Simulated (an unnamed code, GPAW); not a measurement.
# Ballistic transport through a Na chain with two Fe atoms in line, from relaxation to T(E)

Aim: the conductance of a Na chain with two Fe atoms in line after relaxation, and whether geometry, basis or functional moves it most.

Program: GPAW 26.7.0 and the unnamed code. Level of theory: unnamed-code plane waves; relaxation of the junction with the lead ends held, in the first sound run; inputs show where later runs differ. Results are calculated unless marked as measured.

### 1. The structure

The cell holds 16 atoms: 14 Na and 2 Fe. Its edges and angles: a = 9.000 Å, b = 9.000 Å, c = 50.558 Å, α = 90.0°, β = 90.0°, γ = 90.0°. Regions: left lead, 7 atoms (7 Na); channel, 2 atoms (2 Fe); right lead, 7 atoms (7 Na). Vacuum lies along a and b. The structure is stacked along c, and the current runs across the ab planes.

### 2. Relaxation

Transmission follows bond lengths closely, so the atoms between the held lead ends are relaxed first, from a slightly shaken start that lets symmetry break.

Input file input.yaml:

```yaml
crystal:
  lattice:
    - [9.0, 0.0, 0.0]
    - [0.0, 9.0, 0.0]
    - [0.0, 0.0, 50.558]
  atoms:
    - { symbol: Na, position: [0.5, 0.5, 0.0326357846] }
    - { symbol: Na, position: [0.5, 0.5, 0.0979073539] }
    - { symbol: Na, position: [0.5, 0.5, 0.1631789232] }
    - { symbol: Na, position: [0.5, 0.5, 0.2284504925] }
    - { symbol: Na, position: [0.5, 0.5, 0.2937220618] }
    - { symbol: Na, position: [0.4980175877, 0.5021026116, 0.3596103608] }
    - { symbol: Na, position: [0.5034364058, 0.506059487, 0.4240366375] }
    - { symbol: Fe, position: [0.501813924, 0.4987792611, 0.4768039587], spin: 3.0 }
    - { symbol: Fe, position: [0.4976538029, 0.5004538745, 0.5218075232], spin: 3.0 }
    - { symbol: Na, position: [0.4993617633, 0.5037341669, 0.5760732931] }
    - { symbol: Na, position: [0.5019078122, 0.5011504081, 0.6409023641] }
    - { symbol: Na, position: [0.5, 0.5, 0.7062779382] }
    - { symbol: Na, position: [0.5, 0.5, 0.7715495075] }
    - { symbol: Na, position: [0.5, 0.5, 0.8368210768] }
    - { symbol: Na, position: [0.5, 0.5, 0.9020926461] }
    - { symbol: Na, position: [0.5, 0.5, 0.9673642154] }
magnetization:
  spin_polarized: true
kpoints:
  mp_grid: { grid: [1, 1, 2] }
hamiltonian:
  xc: pbe
scf:
  occupations: { method: fermi_dirac, width: 0.1 }
relax:
  f_tol: 0.03
  max_steps: 80
  constraints: [{ sites: [0, 1, 2, 3, 4, 11, 12, 13, 14, 15] }]
```

On the command line:

```sh
dft run input.yaml --threads 4 --pin off --max-ram 8192MiB --backend cpu --events-out ev --progress --plain --runs-dir out
```

Numbers of over 12 decimals in the logs are rounded to 6 here.

The log of the run:

```text
Engine: dft, x86_64-unknown-linux-gnu
Pseudopotentials: kind: paw
Pseudopotential: Na, paw, valence charge 9, recommended cutoff 420 eV (normal), Na.paw
Pseudopotential: Fe, paw, valence charge 16, recommended cutoff 420 eV (normal), Fe.paw
Functional definition: PBE
  parameter kappa = 0.804
  parameter beta = 0.066725
  exchange = pbe_x(kappa = kappa, mu = beta*pi^2/3)
  correlation = pbe_c(beta = beta)
Crystal: 16 atoms, lattice volume = 4095.198 Å³
Basis set: ecut = 420 eV, 79949 PW (Γ), exchange–correlation on 128×128×720 points (8 copies of the dense FFT grid, shifted against one another)
Bands: 99, of which v1, the nominal top of the filled ones, is band 79 counted from 1 (78 counted from 0)
Symmetry: 1 space group operations
Space group: P1 (ITA 1), of the structure as read, at distance tolerance 1.6e-4 Å
Magnetic group: BNS 1.1 (UNI 1), of the structure as read, at distance tolerance 1.6e-4 Å
k-points: 2
Non-local potential: Na, projectors of the file, l = 0: 3, l = 1: 2, l = 2: 1
Non-local potential: Fe, projectors of the file, l = 0: 3, l = 1: 2, l = 2: 3, l = 3: 1
PAW form: soft (Blöchl's): semilocal exchange-correlation on the pseudo side does not see the compensation charge
PAW one-centre angular grid: Na, 110 points (default); XC on 64 Gauss nodes
PAW one-centre angular grid: Fe, 590 points (default); XC on 64 Gauss nodes
Initial density: superposition of atomic densities (neutral atoms: chi_scale 0, normalization atom)
Starting moments: Σ|m| = 6 μB on 2 of 16 sites
Initial wavefunctions: pseudopotential atomic-orbital guess
Functional: x = pbe(κ = 0.804, μ = 0.219515), c = pbe(β = 0.066725)
SCF iter   1: F=—  HF=-29753.940414 eV  |F-HF|=—  |Δ(HF+E_count)|=         —  Δρ=8.60e-3 (↑8.60e-3 ↓8.32e-3)  dr2=3.95e1  dr2_m=7.87e-2  M=5.677 μB ∫|m|=6.001 μB  β_m=0.30  ethr=3.10e-3  ⟨swp⟩=12.8  Hψ=1738  notcnv=0
Mixer restart at iter 1: flushing history
preconditioner: auto → LDOS  [metal: Δε(μ)=0.097 eV  Ē_g=2.912 eV  σ=0.100 eV  W_gap=0.23  n_scr=284 (ndim 8)  ℏωp=3.2 eV  f_vac=0.651  D(μ)=15.49/eV (n_scr^D=40)]
spin=Collinear: LDOS preconditioning applied to the charge; magnetization (m = ρ↑ − ρ↓) channel mixes plain (no charge-response kernel on spin).
SCF iter   2: F=—  HF=-29754.476960 eV  |F-HF|=—  |Δ(HF+E_count)|=   5.37e-1  Δρ=5.77e-3 (↑5.77e-3 ↓3.66e-3)  dr2=1.52e1  dr2_m=1.76e-1  M=6.012 μB ∫|m|=6.293 μB  β_m=0.51  ethr=3.10e-3  ⟨swp⟩=5.0  Hψ=654  notcnv=0
SCF iter   3: F=—  HF=-29755.913259 eV  |F-HF|=—  |Δ(HF+E_count)|=    1.44e0  Δρ=2.28e-3 (↑1.96e-3 ↓2.28e-3)  dr2=1.41e-1  dr2_m=1.45e-1  M=6.707 μB ∫|m|=7.093 μB  β_m=0.65  ethr=3.10e-3  ⟨swp⟩=8.2  Hψ=795  notcnv=0  defer=1
SCF iter   4: F=—  HF=-29756.208838 eV  |F-HF|=—  |Δ(HF+E_count)|=         —  Δρ=2.22e-3 (↑9.62e-4 ↓2.22e-3)  dr2=4.55e-1  dr2_m=2.15e-2  M=6.811 μB ∫|m|=7.360 μB  β_m=0.65  ethr=8.91e-5  ⟨swp⟩=3.2  Hψ=933  notcnv=0
SCF iter   5: F=—  HF=-29756.162258 eV  |F-HF|=—  |Δ(HF+E_count)|=   4.66e-2  Δρ=3.42e-4 (↑2.76e-4 ↓3.42e-4)  dr2=1.40e-2  dr2_m=1.02e-3  M=6.695 μB ∫|m|=7.331 μB  β_m=0.67  ethr=8.91e-5  ⟨swp⟩=3.2  Hψ=861  notcnv=0
SCF iter   6: F=—  HF=-29756.171554 eV  |F-HF|=—  |Δ(HF+E_count)|=   9.30e-3  Δρ=2.27e-4 (↑1.11e-4 ↓2.27e-4)  dr2=6.20e-3  dr2_m=4.40e-4  M=6.690 μB ∫|m|=7.402 μB  β_m=0.78  ethr=8.85e-6  ⟨swp⟩=2.0  Hψ=745  notcnv=0
SCF iter   7: F=—  HF=-29756.175458 eV  |F-HF|=—  |Δ(HF+E_count)|=   3.90e-3  Δρ=1.18e-4 (↑3.95e-5 ↓1.18e-4)  dr2=2.69e-4  dr2_m=1.55e-4  M=6.660 μB ∫|m|=7.496 μB  β_m=0.89  ethr=3.92e-6  ⟨swp⟩=2.0  Hψ=462  notcnv=0
SCF iter   8: F=—  HF=-29756.176780 eV  |F-HF|=—  |Δ(HF+E_count)|=   1.32e-3  Δρ=1.67e-4 (↑2.75e-5 ↓1.67e-4)  dr2=2.34e-4  dr2_m=2.84e-4  M=6.646 μB ∫|m|=7.572 μB  β_m=0.89  ethr=1.70e-7  ⟨swp⟩=3.0  Hψ=771  notcnv=0
SCF iter   9: F=—  HF=-29756.178283 eV  |F-HF|=—  |Δ(HF+E_count)|=   1.50e-3  Δρ=2.24e-4 (↑2.32e-5 ↓2.24e-4)  dr2=3.91e-4  dr2_m=5.01e-4  M=6.634 μB ∫|m|=7.627 μB  β_m=0.71  ethr=1.48e-7  ⟨swp⟩=2.8  Hψ=748  notcnv=0
SCF iter  10: F=-29756.182960 eV  HF=-29756.181987 eV  |F-HF|=9.72e-4  |Δ(HF+E_count)|=   3.70e-3  Δρ=2.85e-4 (↑4.27e-5 ↓2.85e-4)  dr2=9.19e-4  dr2_m=8.00e-4  M=6.615 μB ∫|m|=7.712 μB  β_m=0.44  ethr=1.48e-7  ⟨swp⟩=3.0  Hψ=790  notcnv=0
SCF iter  11: F=-29756.185701 eV  HF=-29756.185918 eV  |F-HF|=2.17e-4  |Δ(HF+E_count)|=   3.93e-3  Δρ=2.42e-4 (↑3.10e-5 ↓2.42e-4)  dr2=1.81e-3  dr2_m=5.96e-4  M=6.590 μB ∫|m|=7.798 μB  β_m=0.99  ethr=1.48e-7  ⟨swp⟩=3.0  Hψ=793  notcnv=0
SCF iter  12: F=-29756.181973 eV  HF=-29756.180870 eV  |F-HF|=1.10e-3  |Δ(HF+E_count)|=   5.05e-3  Δρ=2.77e-4 (↑3.08e-5 ↓2.77e-4)  dr2=6.66e-4  dr2_m=7.13e-4  M=6.626 μB ∫|m|=7.689 μB  β_m=0.81  ethr=1.48e-7  ⟨swp⟩=3.0  Hψ=789  notcnv=0  recentre
SCF iter  13: F=-29756.185491 eV  HF=-29756.187296 eV  |F-HF|=1.80e-3  |Δ(HF+E_count)|=   6.43e-3  Δρ=3.07e-4 (↑3.72e-5 ↓3.07e-4)  dr2=3.76e-3  dr2_m=7.83e-4  M=6.551 μB ∫|m|=7.964 μB  β_m=0.72  ethr=1.48e-7  ⟨swp⟩=3.8  Hψ=1125  notcnv=0
SCF iter  14: F=-29756.188653 eV  HF=-29756.188572 eV  |F-HF|=8.14e-5  |Δ(HF+E_count)|=   1.28e-3  Δρ=2.47e-5 (↑1.70e-5 ↓2.47e-5)  dr2=3.42e-5  dr2_m=1.26e-5  M=6.575 μB ∫|m|=7.940 μB  β_m=0.86  ethr=1.48e-7  ⟨swp⟩=2.5  Hψ=743  notcnv=0
SCF iter  15: F=-29756.188812 eV  HF=-29756.188710 eV  |F-HF|=1.02e-4  |Δ(HF+E_count)|=   1.38e-4  Δρ=7.98e-5 (↑1.48e-5 ↓7.98e-5)  dr2=8.69e-5  dr2_m=6.52e-5  M=6.561 μB ∫|m|=8.002 μB  β_m=0.93  ethr=2.16e-8  ⟨swp⟩=3.2  Hψ=818  notcnv=0
SCF iter  16: F=-29756.189025 eV  HF=-29756.188908 eV  |F-HF|=1.17e-4  |Δ(HF+E_count)|=   1.98e-4  Δρ=8.30e-5 (↑1.25e-5 ↓8.30e-5)  dr2=7.09e-5  dr2_m=6.72e-5  M=6.552 μB ∫|m|=8.072 μB  β_m=0.97  ethr=2.16e-8  ⟨swp⟩=3.2  Hψ=747  notcnv=0
SCF iter  17: F=-29756.189346 eV  HF=-29756.189301 eV  |F-HF|=4.58e-5  |Δ(HF+E_count)|=   3.93e-4  Δρ=4.43e-5 (↑1.08e-5 ↓4.43e-5)  dr2=2.41e-5  dr2_m=2.12e-5  M=6.540 μB ∫|m|=8.178 μB  β_m=0.96  ethr=2.16e-8  ⟨swp⟩=3.5  Hψ=811  notcnv=0
SCF iter  18: F=-29756.189545 eV  HF=-29756.189523 eV  |F-HF|=2.14e-5  |Δ(HF+E_count)|=   2.23e-4  Δρ=2.17e-5 (↑8.87e-6 ↓2.17e-5)  dr2=6.35e-6  dr2_m=5.77e-6  M=6.529 μB ∫|m|=8.269 μB  β_m=0.98  ethr=1.52e-8  ⟨swp⟩=3.8  Hψ=785  notcnv=0
SCF iter  19: F=-29756.189665 eV  HF=-29756.189654 eV  |F-HF|=1.16e-5  |Δ(HF+E_count)|=   1.31e-4  Δρ=3.58e-5 (↑6.27e-6 ↓3.58e-5)  dr2=2.20e-5  dr2_m=1.22e-5  M=6.513 μB ∫|m|=8.373 μB  β_m=0.90  ethr=4.02e-9  ⟨swp⟩=4.2  Hψ=878  notcnv=0
SCF iter  20: F=-29756.189740 eV  HF=-29756.189740 eV  |F-HF|=3.34e-9  |Δ(HF+E_count)|=   8.63e-5  Δρ=1.18e-5 (↑4.58e-6 ↓1.18e-5)  dr2=5.44e-6  dr2_m=1.30e-6  M=6.507 μB ∫|m|=8.436 μB  β_m=0.91  ethr=4.02e-9  ⟨swp⟩=4.2  Hψ=816  notcnv=0
[...]
SCF iter  27: F=—  HF=-29756.616261 eV  |F-HF|=—  |Δ(HF+E_count)|=   3.16e-5  Δρ=2.49e-5 (↑1.53e-6 ↓2.49e-5)  dr2=1.40e-5  dr2_m=6.03e-6  M=6.304 μB ∫|m|=9.111 μB  β_m=0.37  ethr=2.32e-10  ⟨swp⟩=5.0  Hψ=1151  notcnv=0  recentre
SCF iter  28: F=—  HF=-29756.616269 eV  |F-HF|=—  |Δ(HF+E_count)|=   8.33e-6  Δρ=5.72e-6 (↑1.48e-6 ↓5.72e-6)  dr2=4.26e-7  dr2_m=3.59e-7  M=6.305 μB ∫|m|=9.103 μB  β_m=0.73  ethr=2.32e-10  ⟨swp⟩=3.8  Hψ=1050  notcnv=0
SCF iter  29: F=—  HF=-29756.616236 eV  |F-HF|=—  |Δ(HF+E_count)|=   3.35e-5  Δρ=1.18e-5 (↑1.08e-6 ↓1.18e-5)  dr2=3.49e-6  dr2_m=1.34e-6  M=6.306 μB ∫|m|=9.100 μB  β_m=0.86  ethr=2.32e-10  ⟨swp⟩=4.8  Hψ=1125  notcnv=0  recentre
SCF iter  30: F=—  HF=-29756.616259 eV  |F-HF|=—  |Δ(HF+E_count)|=   2.30e-5  Δρ=1.58e-5 (↑1.47e-6 ↓1.58e-5)  dr2=5.49e-6  dr2_m=2.30e-6  M=6.305 μB ∫|m|=9.107 μB  β_m=0.54  ethr=2.32e-10  ⟨swp⟩=4.5  Hψ=1114  notcnv=0
SCF iter  31: F=—  HF=-29756.616251 eV  |F-HF|=—  |Δ(HF+E_count)|=   7.58e-6  Δρ=2.27e-5 (↑7.99e-7 ↓2.27e-5)  dr2=1.23e-5  dr2_m=4.83e-6  M=6.304 μB ∫|m|=9.110 μB  β_m=0.03  ethr=2.32e-10  ⟨swp⟩=3.0  Hψ=793  notcnv=0
SCF iter  32: F=—  HF=-29756.616247 eV  |F-HF|=—  |Δ(HF+E_count)|=   4.52e-6  Δρ=2.95e-5 (↑1.57e-6 ↓2.95e-5)  dr2=2.29e-5  dr2_m=8.25e-6  M=6.304 μB ∫|m|=9.109 μB  β_m=0.20  ethr=2.32e-10  ⟨swp⟩=3.8  Hψ=1019  notcnv=0
SCF iter  33: F=—  HF=-29756.616280 eV  |F-HF|=—  |Δ(HF+E_count)|=   3.34e-5  Δρ=7.41e-6 (↑1.23e-6 ↓7.41e-6)  dr2=8.81e-7  dr2_m=5.37e-7  M=6.305 μB ∫|m|=9.107 μB  β_m=0.60  ethr=2.32e-10  ⟨swp⟩=4.8  Hψ=1104  notcnv=0
SCF iter  34: F=—  HF=-29756.616286 eV  |F-HF|=—  |Δ(HF+E_count)|=   5.99e-6  Δρ=5.83e-6 (↑9.11e-7 ↓5.83e-6)  dr2=8.18e-7  dr2_m=3.21e-7  M=6.305 μB ∫|m|=9.105 μB  β_m=0.08  ethr=2.32e-10  ⟨swp⟩=3.5  Hψ=1017  notcnv=0
SCF iter  35: F=—  HF=-29756.616290 eV  |F-HF|=—  |Δ(HF+E_count)|=   4.25e-6  Δρ=6.73e-6 (↑1.18e-6 ↓6.73e-6)  dr2=4.39e-7  dr2_m=4.67e-7  M=6.306 μB ∫|m|=9.104 μB  β_m=0.17  ethr=2.32e-10  ⟨swp⟩=3.8  Hψ=1019  notcnv=0
SCF iter  36: F=—  HF=-29756.616296 eV  |F-HF|=—  |Δ(HF+E_count)|=   5.92e-6  Δρ=3.08e-6 (↑1.00e-6 ↓3.08e-6)  dr2=1.12e-7  dr2_m=1.09e-7  M=6.305 μB ∫|m|=9.103 μB  β_m=0.53  ethr=2.32e-10  ⟨swp⟩=4.0  Hψ=1008  notcnv=0
SCF iter  37: F=—  HF=-29756.616305 eV  |F-HF|=—  |Δ(HF+E_count)|=   8.80e-6  Δρ=8.66e-6 (↑5.13e-7 ↓8.66e-6)  dr2=2.29e-6  dr2_m=6.97e-7  M=6.305 μB ∫|m|=9.102 μB  β_m=0.40  ethr=7.08e-11  ⟨swp⟩=4.8  Hψ=1143  notcnv=0  recentre
SCF iter  38: F=—  HF=-29756.616306 eV  |F-HF|=—  |Δ(HF+E_count)|=   1.16e-6  Δρ=3.93e-6 (↑6.05e-7 ↓3.93e-6)  dr2=5.33e-7  dr2_m=1.43e-7  M=6.305 μB ∫|m|=9.101 μB  β_m=0.42  ethr=7.08e-11  ⟨swp⟩=3.0  Hψ=745  notcnv=0
SCF iter  39: F=—  HF=-29756.616308 eV  |F-HF|=—  |Δ(HF+E_count)|=   1.79e-6  Δρ=4.97e-6 (↑4.64e-7 ↓4.97e-6)  dr2=7.48e-7  dr2_m=2.29e-7  M=6.305 μB ∫|m|=9.099 μB  β_m=0.32  ethr=7.08e-11  ⟨swp⟩=4.0  Hψ=1037  notcnv=0
SCF iter  40: F=—  HF=-29756.616310 eV  |F-HF|=—  |Δ(HF+E_count)|=   1.59e-6  Δρ=1.10e-6 (↑3.43e-7 ↓1.10e-6)  dr2=1.70e-8  dr2_m=1.48e-8  M=6.306 μB ∫|m|=9.097 μB  β_m=0.35  ethr=7.08e-11  ⟨swp⟩=3.8  Hψ=1029  notcnv=0
SCF iter  41: F=—  HF=-29756.616311 eV  |F-HF|=—  |Δ(HF+E_count)|=   1.11e-6  Δρ=1.46e-6 (↑3.70e-7 ↓1.46e-6)  dr2=2.72e-7  dr2_m=1.89e-8  M=6.305 μB ∫|m|=9.096 μB  β_m=0.59  ethr=1.08e-11  ⟨swp⟩=4.8  Hψ=1144  notcnv=0
SCF iter  42: F=—  HF=-29756.616311 eV  |F-HF|=—  |Δ(HF+E_count)|=   9.53e-8  Δρ=2.93e-6 (↑3.28e-7 ↓2.93e-6)  dr2=2.08e-7  dr2_m=8.46e-8  M=6.305 μB ∫|m|=9.094 μB  β_m=0.80  ethr=1.08e-11  ⟨swp⟩=4.8  Hψ=1125  notcnv=0  recentre
SCF iter  43: F=—  HF=-29756.616311 eV  |F-HF|=—  |Δ(HF+E_count)|=   1.69e-7  Δρ=8.12e-7 (↑2.75e-7 ↓8.12e-7)  dr2=8.64e-9  dr2_m=8.17e-9  M=6.306 μB ∫|m|=9.095 μB  β_m=0.90  ethr=1.08e-11  ⟨swp⟩=4.0  Hψ=1039  notcnv=0
SCF iter  44: F=-29756.616311 eV  HF=-29756.616311 eV  |F-HF|=5.64e-9  |Δ(HF+E_count)|=   1.36e-7  Δρ=5.84e-7 (↑2.21e-7 ↓5.84e-7)  dr2=2.15e-8  dr2_m=3.78e-9  M=6.306 μB ∫|m|=9.095 μB  ethr=5.47e-12  ⟨swp⟩=1.0  Hψ=1540  notcnv=0
SCF 25 converged in 44 iterations: F = -29756.616311 eV  dr2 = 2.15e-8
relax step  25: F+E_penalty+E_count = -29756.61631121 eV  Δ(F+E_penalty+E_count) = -4.433e-3 eV  max|allowed force component| = 2.455e-2 eV/Å  Δτ_max = 0.1960 Å  (44 SCF iters, accepted)
SCF converged after 44 iterations
Magnetization: 6.3056 μB (82.1528 up, 75.8472 down)
Absolute magnetization: 9.1050 μB (∫|ρ↑−ρ↓|, with the PAW one-centre terms)
Spin contamination: 0.9242 ħ² per cell (⟨S²⟩ above its minimum at these occupations)
Per-site moments (μB) at R_I (Å): [(-0.000493639, 1.361250), (0.000405799, 1.361250), (-0.00220513, 1.361250), (0.00072184, 1.361250), (-0.00898539, 1.361250), (0.00353094, 1.451554), (-0.027050, 1.215660), (2.731598, 0.850520), (2.769402, 0.850520), (-0.010475, 1.273304), (0.00364725, 1.487157), (-0.00826034, 1.361250), (0.00114474, 1.361250), (-0.0018996, 1.361250), (0.000435809, 1.361250), (-0.000350383, 1.361250)]
Free energy (F): -29756.616311 eV
Harris-Foulkes:  -29756.616311 eV  (|F-HF|=5.64e-9)
Internal energy: -29756.296617 eV  (E = F + TS)
E sigma→0 (E₀):  -29756.456464 eV
Entropy (-TS):   -0.319694 eV (-19.981 meV/atom)
Fermi energy:    -2.256731 eV
--- Per-component energies (eV) ---
  E_band       = -5009.791054
  E_kinetic    = 2369.879845
  E_local      = -45150.009675  (includes V_loc(G=0)·N_el)
  E_nonlocal   = 2069.962982
  E_hartree    = 18926.223026
  E_xc         = -752.070265
  E_vxc        = -965.399669  (∫ρ·V_xc dr)
  E_paw        = -6433.627690  (= ΣΔE_a)
  E_vpaw       = -1186.657982  (= ΣTr[D̂ρ^β])
  E_aug_tail   = 0.001274  (compensation charges beyond the density's cutoff)
  E_ewald      = -786.656114
  E_smearing   = -0.319694  (= −TS)
  E_closure    = 0.000000  (closes the sum)
  Σ components = -29756.616311   (vs F -29756.616311, Δ=0.00e0)
--- Forces (eV/Å), atoms counted from 1 ---
  atom   1  Na    -0.00000481    -0.00000214    -0.00167615
  atom   2  Na    -0.00001534    -0.00000858     0.00207019
  atom   3  Na     0.00070422     0.00033925    -0.00325342
  atom   4  Na    -0.00458051    -0.00208063     0.00434737
  atom   5  Na    -0.00052389    -0.00156889     0.14107850
  atom   6  Na     0.00571735     0.00434862     0.00287963
  atom   7  Na    -0.01187643    -0.00511455     0.02454609
  atom   8  Fe     0.01960228     0.00469869    -0.00405527
  atom   9  Fe    -0.00657882     0.00026664    -0.01982685
  atom  10  Na    -0.00074746     0.00052431    -0.00312192
  atom  11  Na     0.00033539     0.00052197    -0.00305744
  atom  12  Na    -0.00185642    -0.00171726    -0.13721824
  atom  13  Na    -0.00029013    -0.00030096    -0.00614576
  atom  14  Na     0.00007216     0.00007116     0.00383147
  atom  15  Na    -0.00000320    -0.00000288    -0.00221304
  atom  16  Na    -0.00000003    -0.00000017     0.00178237
  max |Σ_I F_I| component: 4.56e-5 eV/Å
--- Relaxed structure (25 steps of the walk, 25 accepted, 0 SCFs on fresh bases) ---
  F+E_penalty+E_count = -29756.61631121 eV   max|allowed force component| = 2.455e-2 eV/Å
  atoms:
    - { symbol: Na, position: [0.5, 0.5, 0.0326357846] }
    - { symbol: Na, position: [0.5, 0.5, 0.0979073539] }
    - { symbol: Na, position: [0.5, 0.5, 0.1631789232] }
    - { symbol: Na, position: [0.5, 0.5, 0.228450] }
    - { symbol: Na, position: [0.5, 0.5, 0.2937220618] }
    - { symbol: Na, position: [0.409742, 0.456879, 0.362285] }
    - { symbol: Na, position: [0.588051, 0.525119, 0.423025] }
    - { symbol: Fe, position: [0.375455, 0.445704, 0.465045] }
    - { symbol: Fe, position: [0.475829, 0.483431, 0.501084] }
    - { symbol: Na, position: [0.480110, 0.483744, 0.562134] }
    - { symbol: Na, position: [0.490501, 0.490690, 0.635008] }
    - { symbol: Na, position: [0.5, 0.5, 0.706278] }
    - { symbol: Na, position: [0.5, 0.5, 0.7715495075] }
    - { symbol: Na, position: [0.5, 0.5, 0.8368210768] }
    - { symbol: Na, position: [0.5, 0.5, 0.9020926461] }
    - { symbol: Na, position: [0.5, 0.5, 0.9673642154] }
```

It took 19 min on 4 threads of AMD EPYC 7R43, shared host; peak memory 6.6 GiB.

Step by step (22 of 25):

| step | energy less that of the first step (eV) | largest force component (eV/Å) |
| --- | --- | --- |
| 1 | 0.0000 | 2.1381 |
| 2 | -0.2110 | 1.4024 |
| 3 | -0.3107 | 0.4357 |
| 4 | -0.3210 | 0.2189 |
| 6 | -0.3487 | 0.1163 |
| 7 | -0.3650 | 0.0906 |
| 8 | -0.3807 | 0.0938 |
| 9 | -0.3895 | 0.0308 |
| 10 | -0.3930 | 0.0107 |
| 11 | -0.3967 | 0.1039 |
| 12 | -0.3995 | 0.1354 |
| 14 | -0.4048 | 0.1685 |
| 15 | -0.4071 | 0.1362 |
| 16 | -0.4086 | 0.0663 |
| 17 | -0.4098 | 0.0097 |
| 18 | -0.4098 | 0.0097 |
| 19 | -0.4107 | 0.0958 |
| 20 | -0.4115 | 0.1164 |
| 22 | -0.4135 | 0.0607 |
| 23 | -0.4176 | 0.0359 |
| 24 | -0.4221 | 0.0172 |
| 25 | -0.4266 | 0.0245 |

The atoms that moved most (Å):

| atom | dx | dy | dz | length |
| --- | --- | --- | --- | --- |
| Fe8 | -1.137 | -0.478 | -0.595 | 1.369 |
| Fe9 | -0.196 | -0.153 | -1.048 | 1.077 |
| Na6 | -0.794 | -0.407 | 0.135 | 0.903 |
| Na7 | 0.762 | 0.172 | -0.051 | 0.782 |
| Na10 | -0.173 | -0.180 | -0.705 | 0.748 |
| Na11 | -0.103 | -0.094 | -0.298 | 0.329 |

This step gave:

```yaml
free_energy: -29756.6163 eV
smearing_term_ts: 0.3197 eV
total_moment: 6.306 μB
absolute_magnetization: 9.105 μB
symmetry_operations: 1
```

Site moment by atom:

| atom | site moment (μB) |
| --- | --- |
| Na1 | 0.00 |
| Na2 | 0.00 |
| Na3 | 0.00 |
| Na4 | 0.00 |
| Na5 | -0.01 |
| Na6 | 0.00 |
| Na7 | -0.03 |
| Fe8 | 2.73 |
| Fe9 | 2.77 |
| Na10 | -0.01 |
| Na11 | 0.00 |
| Na12 | -0.01 |
| Na13 | 0.00 |
| Na14 | 0.00 |
| Na15 | 0.00 |
| Na16 | 0.00 |

The relaxation lowered the energy of the cell by 0.427 eV.

(Continued in part 2 of 4.)

[Logs are printed without paths, hosts, clocks, repeated set-up lines and the standing remarks that a program may print on its own settings, such as how far it seeks lower states.]

[Hosts, paths, dates, database ids (printed as entryN), source tags and the programs' standing remarks are cut or masked in the printed files.]
